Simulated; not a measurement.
## Screening in C4S5O (Pc)

How strongly does C4S5O (Pc) screen? Routes: perturbation theory, a sum over states and the RPA step of G0W0.

Program: an electronic-structure code. Level of theory: linear response on PBE, plane waves, PAW. Results are calculated unless marked as measured.

## 1. Set-up

The structure is monoclinic, space group Pc (No. 7). Conventional cell: a = 3.964 Å, b = 11.021 Å, c = 8.832 Å, α = 90.00°, β = 104.76°, γ = 90.00°. Nearest to C lie 3 S at 1.65 to 1.74 Å. Nearest to C lie 1 C at 1.37 Å and 2 S at 1.73 Å. Nearest to C lie 1 O at 1.21 Å and 2 S at 1.80 Å. S has 1 C at 1.65 Å nearest. S has 2 C at 1.73 to 1.74 Å nearest. Farther neighbours and most contacts between anions are not listed.

Geometry: measured cell, ions relaxed with PBE. The runs that relaxed it are not among those shown.

## 2. Response to a homogeneous field

ε∞ sets how strongly the crystal screens. Perturbation theory gives it with local fields and without a sum over empty bands.

This step: dielectric response by perturbation theory, PBE, plane waves, PAW; PAW set soft_1.

Input file input.yaml:

```yaml
crystal:
  lattice:
    - [3.9638, 0.0, 0.0]
    - [0.0, 11.0211, 0.0]
    - [-2.2503537532, 0.0, 8.5408209769]
  atoms:
    - { symbol: C, position: [0.9954444397, 0.1796739709, 0.3639247569] }
    - { symbol: C, position: [0.9954444397, 0.8203260291, 0.8639247569] }
    - { symbol: C, position: [0.4303161322, 0.201707041, 0.6372972353] }
    - { symbol: C, position: [0.4303161322, 0.798292959, 0.1372972353] }
    - { symbol: C, position: [0.7934383888, 0.3409955639, 0.8579692616] }
    - { symbol: C, position: [0.7934383888, 0.6590044361, 0.3579692616] }
    - { symbol: C, position: [0.3676703384, 0.3173331213, 0.5811982461] }
    - { symbol: C, position: [0.3676703384, 0.6826668787, 0.0811982461] }
    - { symbol: S, position: [0.7175656305, 0.1290236316, 0.2041229421] }
    - { symbol: S, position: [0.7175656305, 0.8709763684, 0.7041229421] }
    - { symbol: S, position: [0.2162793335, 0.0863359043, 0.5167550488] }
    - { symbol: S, position: [0.2162793335, 0.9136640957, 0.0167550488] }
    - { symbol: S, position: [0.7019628428, 0.181898402, 0.8234195846] }
    - { symbol: S, position: [0.7019628428, 0.818101598, 0.3234195846] }
    - { symbol: S, position: [0.0945683707, 0.3332646569, 0.3947420537] }
    - { symbol: S, position: [0.0945683707, 0.6667353431, 0.8947420537] }
    - { symbol: S, position: [0.5678526524, 0.4359530879, 0.6984529155] }
    - { symbol: S, position: [0.5678526524, 0.5640469121, 0.1984529155] }
    - { symbol: O, position: [-0.010268129, 0.3802644671, 0.9759479553] }
    - { symbol: O, position: [-0.010268129, 0.6197355329, 0.4759479553] }
kpoints:
  mp_grid: { grid: [6, 2, 4] }
hamiltonian:
  xc: pbe
  pseudopotentials: { kind: paw, paw: { folder: soft_1 } }
scf:
  occupations: { method: fixed }
dielectric: {}
```

On the command line:

```
> dft run input.yaml --threads 2 --pin off --max-ram 92160MiB --backend cuda --events-out ev --progress --plain --runs-dir out --devices 1 --max-vram 13GiB
```

Numbers of over 12 decimals in the logs are rounded to 6 here.

The program printed:

```text
GPUs: using 1 of 1 available (devices: 1).
Engine: dft, x86_64-unknown-linux-gnu
Pseudopotentials: kind: paw
Pseudopotential: C, paw, valence charge 4, recommended cutoff 420 eV (normal), soft_1/C.paw
Pseudopotential: S, paw, valence charge 6, recommended cutoff 420 eV (normal), soft_1/S.paw
Pseudopotential: O, paw, valence charge 6, recommended cutoff 420 eV (normal), soft_1/O.paw
Functional definition: PBE
  parameter kappa = 0.804
  parameter beta = 0.066725
  exchange = pbe_x(kappa = kappa, mu = beta*pi^2/3)
  correlation = pbe_c(beta = beta)
device memory: the entry about to start is reckoned to put 3.7 GiB on a device that reports 64.4 GiB free (of which the cap on the GPU budget leaves the run 13.0 GiB)
GPU FFT provider: cuFFT
GPU libraries: cuBLAS 13.8.2, cuFFT 12.4.0, cuSOLVER 12.3.4
Crystal: 20 atoms, lattice volume = 373.109 Å³
Basis set: ecut = 420 eV, 7335 PW (Γ), exchange–correlation on 54×150×120 points (8 copies of the dense FFT grid, shifted against one another)
Bands: 72, of which v1, the nominal top of the filled ones, is band 52 counted from 1 (51 counted from 0)
Symmetry: 2 space group operations
k-points: 28 of 48 (irreducible under 1 space group operation, time reversal used)
Non-local potential: C, projectors of the file, l = 0: 2, l = 1: 2, l = 2: 1
Non-local potential: S, projectors of the file, l = 0: 2, l = 1: 2, l = 2: 1
Non-local potential: O, projectors of the file, l = 0: 2, l = 1: 2, l = 2: 1
PAW form: soft (Blöchl's): semilocal exchange-correlation on the pseudo side does not see the compensation charge
PAW one-centre angular grid: C, 110 points (default); XC on 64 Gauss nodes
PAW one-centre angular grid: S, 110 points (default); XC on 64 Gauss nodes
PAW one-centre angular grid: O, 110 points (default); XC on 64 Gauss nodes
Initial density: superposition of atomic densities (chi_scale 0.1, normalization cell, long waves kept (reshape's long-wave potential 0.98 eV rms))
Initial wavefunctions: pseudopotential atomic-orbital guess
GPU buffer pool allocated for 121500 grid points (all kernels)
GPU transforms: local potential and band sums: pruned to the plane-wave sphere, on 27×75×60
Functional: x = pbe(κ = 0.804, μ = 0.219515), c = pbe(β = 0.066725)
SCF iter   1: F=—  HF=-12165.169992 eV  |F-HF|=—  |Δ(HF+E_count)|=         —  Δρ=7.74e-2  dr2=4.25e1  ethr=3.10e-3  ⟨swp⟩=5.0  Hψ=8548  notcnv=0  defer=504
preconditioner: auto → Resta (q_TF=auto, 2.205 Å⁻¹)  ε∞=4.0  [insulator: Δε(μ)=0.975 eV  Ē_g=10.950 eV  n_scr=62 (ndim 8)  ℏωp=18.8 eV  f_vac=0.025  ε∞_Penn≈4.0]
SCF iter   2: F=—  HF=-12156.795243 eV  |F-HF|=—  |Δ(HF+E_count)|=    8.37e0  Δρ=3.55e-2  dr2=3.60e0  ethr=3.10e-3  ⟨swp⟩=4.0  Hψ=4787  notcnv=0  defer=492
SCF iter   3: F=—  HF=-12156.076529 eV  |F-HF|=—  |Δ(HF+E_count)|=   7.19e-1  Δρ=1.68e-2  dr2=9.32e-1  ethr=3.10e-3  ⟨swp⟩=2.0  Hψ=3904  notcnv=0  defer=449
SCF iter   4: F=—  HF=-12155.938966 eV  |F-HF|=—  |Δ(HF+E_count)|=   1.38e-1  Δρ=8.04e-3  dr2=2.14e-1  ethr=8.96e-4  ⟨swp⟩=2.0  Hψ=3163  notcnv=0  defer=504
SCF iter   5: F=—  HF=-12155.912706 eV  |F-HF|=—  |Δ(HF+E_count)|=   2.63e-2  Δρ=2.01e-3  dr2=1.49e-2  ethr=2.06e-4  ⟨swp⟩=2.0  Hψ=3835  notcnv=0  defer=504
SCF iter   6: F=—  HF=-12155.919606 eV  |F-HF|=—  |Δ(HF+E_count)|=   6.90e-3  Δρ=9.27e-4  dr2=4.21e-3  ethr=1.44e-5  ⟨swp⟩=2.1  Hψ=2742  notcnv=0  defer=504
SCF iter   7: F=—  HF=-12155.920858 eV  |F-HF|=—  |Δ(HF+E_count)|=   1.25e-3  Δρ=2.60e-4  dr2=3.32e-4  ethr=4.04e-6  ⟨swp⟩=2.0  Hψ=2824  notcnv=0  defer=504
SCF iter   8: F=—  HF=-12155.921422 eV  |F-HF|=—  |Δ(HF+E_count)|=   5.65e-4  Δρ=1.23e-4  dr2=8.86e-5  ethr=3.19e-7  ⟨swp⟩=2.0  Hψ=3001  notcnv=0  defer=504
SCF iter   9: F=—  HF=-12155.921445 eV  |F-HF|=—  |Δ(HF+E_count)|=   2.28e-5  Δρ=4.00e-5  dr2=7.62e-6  ethr=8.52e-8  ⟨swp⟩=2.0  Hψ=2880  notcnv=0  defer=493
SCF iter  10: F=—  HF=-12155.921323 eV  |F-HF|=—  |Δ(HF+E_count)|=   1.22e-4  Δρ=1.46e-5  dr2=1.10e-6  ethr=7.32e-9  ⟨swp⟩=2.0  Hψ=3266  notcnv=0  defer=455
[...]
SCF iter  13: F=—  HF=-12155.921324 eV  |F-HF|=—  |Δ(HF+E_count)|=   1.66e-8  Δρ=7.03e-7  dr2=3.25e-9  ethr=1.30e-11  ⟨swp⟩=2.0  Hψ=3048  notcnv=0  defer=457
SCF iter  14: F=—  HF=-12155.921324 eV  |F-HF|=—  |Δ(HF+E_count)|=  7.77e-10  Δρ=2.91e-7  dr2=3.04e-10  ethr=3.13e-12  ⟨swp⟩=2.0  Hψ=2716  notcnv=0  defer=457
SCF iter  15: F=—  HF=-12155.921324 eV  |F-HF|=—  |Δ(HF+E_count)|=  3.04e-10  Δρ=2.89e-7  dr2=2.84e-10  ethr=1.00e-12  ⟨swp⟩=15.4  Hψ=12505  notcnv=0
SCF iter  16: F=-12155.921324 eV  HF=-12155.921324 eV  |F-HF|=1.82e-12  |Δ(HF+E_count)|=  1.46e-11  Δρ=4.15e-8  dr2=8.23e-12  ethr=1.00e-12  ⟨swp⟩=2.0  Hψ=5094  notcnv=0
SCF 1 converged in 16 iterations: F = -12155.921324 eV  dr2 = 8.23e-12
  greatest PAW one-centre occupation: 0.878 electrons in one spin orbital (limit 2), on the O atom at site 19 (counted from 0), in its partial waves of l = 0
the response reads at least the filled bands of the reference SCF and the lowest empty band at each k-point, and that SCF's band table does not vouch for those bands. The notice of the band table in this run's record says why
device memory: the entry about to start is reckoned to put 1.4 GiB on a device that reports 66.8 GiB free (of which the cap on the GPU budget leaves the run 12.8 GiB)
NSCF: frozen V_eff on 1 k-points
device memory: the entry about to start is reckoned to put 1.4 GiB on a device that reports 66.8 GiB free (of which the cap on the GPU budget leaves the run 12.8 GiB)
NSCF: frozen V_eff on 1 k-points
device memory: the entry about to start is reckoned to put 0.1 GiB (of the 0.3 GiB reckoned in all, the device holds 0.3 GiB already) on a device that reports 66.7 GiB free (of which the cap on the GPU budget leaves the run 12.8 GiB)
device memory: the entry about to start is reckoned to put 3.4 GiB (of the 3.7 GiB reckoned in all, the device holds 0.3 GiB already) on a device that reports 66.7 GiB free (of which the cap on the GPU budget leaves the run 12.8 GiB)
DFPT response loops at Γ: preconditioner auto → Resta (q_TF=auto, 2.205 Å⁻¹)  ε∞=6.2 (no band partly filled); β = 1.00, the filter's whole step (`scf.mixing.beta` (0.50) is not read by the response loops at its default; to damp them type it under 1.00, their step now; it binds the ground state too); Broyden in place of MSR1
── the response to a field inside a basis, on 6×2×4 k-points: an SCF that follows is theirs, and a resumed run solves both again ──
device memory: the entry about to start is reckoned to put 0.7 GiB on a device that reports 58.7 GiB free (of which the cap on the GPU budget leaves the run 12.7 GiB)
GPU FFT provider: cuFFT
GPU libraries: cuBLAS 13.8.2, cuFFT 12.4.0, cuSOLVER 12.3.4
Bands: 53, of which v1, the nominal top of the filled ones, is band 52 counted from 1 (51 counted from 0)
k-points: 12 of 48 (time reversal used)
Initial density: handed on by an earlier stage of this run
Initial wavefunctions: pseudopotential atomic-orbital guess (no wavefunctions were taken with the density)
GPU buffer pool allocated for 121500 grid points (all kernels)
GPU transforms: band sums: pruned to the plane-wave sphere, on 27×75×60
Eigensolver: Dense (12 Hₖ)
SCF iter   1: F=—  HF=-12155.636233 eV  |F-HF|=—  |Δ(HF+E_count)|=         —  Δρ=4.27e-4  dr2=1.96e-4  ethr=1.00e-1
preconditioner: auto → Resta (q_TF=auto, 2.205 Å⁻¹)  ε∞=5.4  [insulator: Δε(μ)=1.708 eV  Ē_g=9.170 eV  n_scr=62 (ndim 8)  ℏωp=19.2 eV  f_vac=0.053  ε∞_Penn≈5.4]
SCF iter   2: F=—  HF=-12155.636387 eV  |F-HF|=—  |Δ(HF+E_count)|=   1.53e-4  Δρ=2.32e-4  dr2=6.05e-5  ethr=1.89e-7
SCF iter   3: F=—  HF=-12155.636456 eV  |F-HF|=—  |Δ(HF+E_count)|=   6.92e-5  Δρ=3.15e-5  dr2=3.62e-6  ethr=5.82e-8
SCF iter   4: F=—  HF=-12155.636456 eV  |F-HF|=—  |Δ(HF+E_count)|=   1.76e-7  Δρ=1.36e-5  dr2=7.21e-7  ethr=3.48e-9
SCF iter   5: F=—  HF=-12155.636456 eV  |F-HF|=—  |Δ(HF+E_count)|=   1.32e-7  Δρ=4.86e-6  dr2=1.33e-7  ethr=6.93e-10
SCF iter   6: F=-12155.636456 eV  HF=-12155.636456 eV  |F-HF|=1.36e-8  |Δ(HF+E_count)|=   3.55e-8  Δρ=1.21e-6  dr2=7.44e-9  ethr=1.28e-10
SCF 1 converged in 6 iterations: F = -12155.636456 eV  dr2 = 7.44e-9
device memory: the entry about to start is reckoned to put 0.1 GiB (of the 0.2 GiB reckoned in all, the device holds 0.1 GiB already) on a device that reports 61.4 GiB free (of which the cap on the GPU budget leaves the run 12.6 GiB)
device memory: the entry about to start is reckoned to put 3.5 GiB (of the 3.6 GiB reckoned in all, the device holds 0.1 GiB already) on a device that reports 61.2 GiB free (of which the cap on the GPU budget leaves the run 12.4 GiB)
DFPT response loops at Γ: preconditioner auto → Resta (q_TF=auto, 2.205 Å⁻¹)  ε∞=5.9 (no band partly filled); β = 1.00, the filter's whole step (`scf.mixing.beta` (0.50) is not read by the response loops at its default; to damp them type it under 1.00, their step now; it binds the ground state too); Broyden in place of MSR1
SCF converged after 16 iterations
Free energy (F): -12155.921324 eV
Harris-Foulkes:  -12155.921324 eV  (|F-HF|=1.82e-12)
Internal energy: -12155.921324 eV  (E = F + TS)
E sigma→0 (E₀):  -12155.921324 eV
Fermi energy:    3.446061 eV
--- Per-component energies (eV) ---
  E_band       = -452.432685
  E_kinetic    = 2081.223901
  E_local      = -4786.603364  (includes V_loc(G=0)·N_el)
  E_nonlocal   = 641.683968
  E_hartree    = 1655.678251
  E_xc         = -1395.678767
  E_vxc        = -1455.479355  (∫ρ·V_xc dr)
  E_paw        = -7210.051470  (= ΣΔE_a)
  E_vpaw       = -244.615968  (= ΣTr[D̂ρ^β])
  E_aug_tail   = 0.001685  (compensation charges beyond the density's cutoff)
  E_ewald      = -3142.175527
  E_smearing   = -0.000000  (= −TS)
  E_closure    = 0.000000  (closes the sum)
  Σ components = -12155.921324   (vs F -12155.921324, Δ=0.00e0)
--- Band table (eV; the first three rows and the last of 28) ---
  k-point 0: bands = [... 48 lower, 2.5714, 2.9670, 3.0412, 3.0872, 5.6178, 5.6636, 6.3067, 6.3897, ... 16 higher]
  k-point 1: bands = [... 48 lower, 2.6716, 2.9479, 3.1131, 3.1454, 5.6219, 5.6747, 6.3097, 6.3288, ... 16 higher]
  k-point 2: bands = [... 48 lower, 2.8485, 2.8485, 3.1818, 3.1818, 5.6629, 5.6629, 6.2919, 6.2919, ... 16 higher]
  k-point 27: bands = [... 48 lower, 2.7837, 2.7837, 3.2329, 3.2329, 5.4066, 5.4066, 6.1304, 6.1304, ... 16 higher]
--- Dielectric response (ions clamped): 3 representative field directions + reference, inside a basis on a mesh of 48 k-points (Σ response iterations 21) ---
  ε∞ (high-frequency dielectric tensor):
        3.160443     0.000000     1.047514
        0.000000     4.332141     0.000000
        1.047514     0.000000     4.975385
  Born effective charges Z* (e; rows j = field, columns β = displacement):
    site 0:
         0.42860    0.35715    1.24376
         0.58756    0.65555    0.94823
         1.39041    0.62144    2.18668
    site 1:
         0.42860   -0.35715    1.24376
        -0.58756    0.65555   -0.94823
         1.39041   -0.62144    2.18668
    site 2:
        -0.05408   -0.10649    0.19715
         0.09599   -0.50203    0.20930
         0.24657   -0.12476    0.16566
    site 3:
        -0.05408    0.10649    0.19715
        -0.09599   -0.50203   -0.20930
         0.24657    0.12476    0.16566
    site 4:
         0.57927    0.22241    1.06388
         0.58977    1.52535    0.87109
         1.06065    0.29727    2.19822
    site 5:
         0.57927   -0.22241    1.06388
        -0.58977    1.52535   -0.87109
         1.06065   -0.29727    2.19822
    site 6:
        -0.12031    0.21795    0.06268
         0.12091   -0.10312    0.09815
         0.03709    0.51782   -0.06524
    site 7:
        -0.12031   -0.21795    0.06268
        -0.12091   -0.10312   -0.09815
         0.03709   -0.51782   -0.06524
    site 8:
        -0.67218   -0.37640   -0.81993
        -0.42767   -0.68505   -0.75825
        -0.81255   -0.76235   -1.95919
    site 9:
        -0.67218    0.37640   -0.81993
         0.42767   -0.68505    0.75825
        -0.81255    0.76235   -1.95919
    site 10:
         0.20462    0.28882   -0.31060
        -0.09429    0.67536   -0.21028
        -0.31236    0.64958   -0.48043
    site 11:
         0.20462   -0.28882   -0.31060
         0.09429    0.67536    0.21028
        -0.31236   -0.64958   -0.48043
    site 12:
         0.12747   -0.42466   -0.09960
[...]
site 13:
[...]
site 14:
[...]
site 15:
[...]
site 16:
         0.11366    0.36019   -0.37094
         0.00890    0.36786    0.04167
        -0.29189    0.64239   -0.63463
    site 17:
         0.11366   -0.36019   -0.37094
        -0.00890    0.36786   -0.04167
        -0.29189   -0.64239   -0.63463
    site 18:
        -0.80518   -0.39473   -0.91715
        -0.59334   -1.15241   -1.07189
        -0.90573   -0.70260   -2.16654
    site 19:
        -0.80518    0.39473   -0.91715
         0.59334   -1.15241    1.07189
        -0.90573    0.70260   -2.16654
  Z* charge neutrality: 3.190e-2 e pre-enforcement
  solved inside a basis spanned on kpoints, on 6×2×4 k-points, its susceptibility summed on 10×4×4: ε∞ is read to err by 2.4e-2, Z* by 1.4e-2 e (field_mesh: kpoints solves on kpoints); Z* is corrected for what the basis lacks
```

The job ended after 84 s (1 × NVIDIA H100 80GB HBM3 (shared by 6 runs) with 2 threads of AMD EPYC 7R13 (Zen 3), shared host; peak memory 4.4 GiB).

In the SCF lines HF is the Harris–Foulkes energy and dr2 the Hartree energy of the density residual, in eV; the loop may stop once dr2 is under the threshold and the program's other checks hold. Hψ counts applications of the Hamiltonian.

Numbers from this step:

- stated error of ε∞: 0.024

One over ε∞ averages 0.26, near the quarter of exact exchange in PBE0.

High-frequency dielectric tensor:

```
3.16 0.00 1.05
0.00 4.33 0.00
1.05 0.00 4.98
```

Born effective charge (e), principal values of the symmetric part by kind of site:

```tsv
atom	atoms with these values	low	middle	high	mean
C1	2	-0.28	0.33	3.22	1.09
C3	2	-0.51	-0.19	0.30	-0.13
C5	2	0.04	1.21	3.05	1.43
C7	2	-0.42	-0.15	0.28	-0.10
S9	2	-2.72	-0.33	-0.26	-1.11
S11	2	-0.64	0.32	0.72	0.13
S13	2	-0.78	0.28	0.62	0.04
S15	2	-0.80	0.32	0.66	0.06
S17	2	-0.88	0.23	0.50	-0.05
O19	2	-3.14	-0.64	-0.34	-1.37
```

In full for S9:

```
-0.67 -0.38 -0.82
-0.43 -0.69 -0.76
-0.81 -0.76 -1.96
```

[end of part 1 of 2]

[Paths, hosts, dates, memory and timing lines, banners, echoed tables and standing remarks are left out of the program output.]

[Logs are printed without paths, hosts, clocks, repeated set-up lines and the standing remarks that a program may print on its own settings, such as how far it seeks lower states.]

[Runs of the session that timed out or met a known fault of the program may be left out.]

[Cells called generated may have been cut or substituted from an entry of the Crystallography Open Database or the Materials Project.]

[Hosts, paths, dates, database ids (printed as entryN), source tags and the programs' standing remarks are cut or masked in the printed files.]
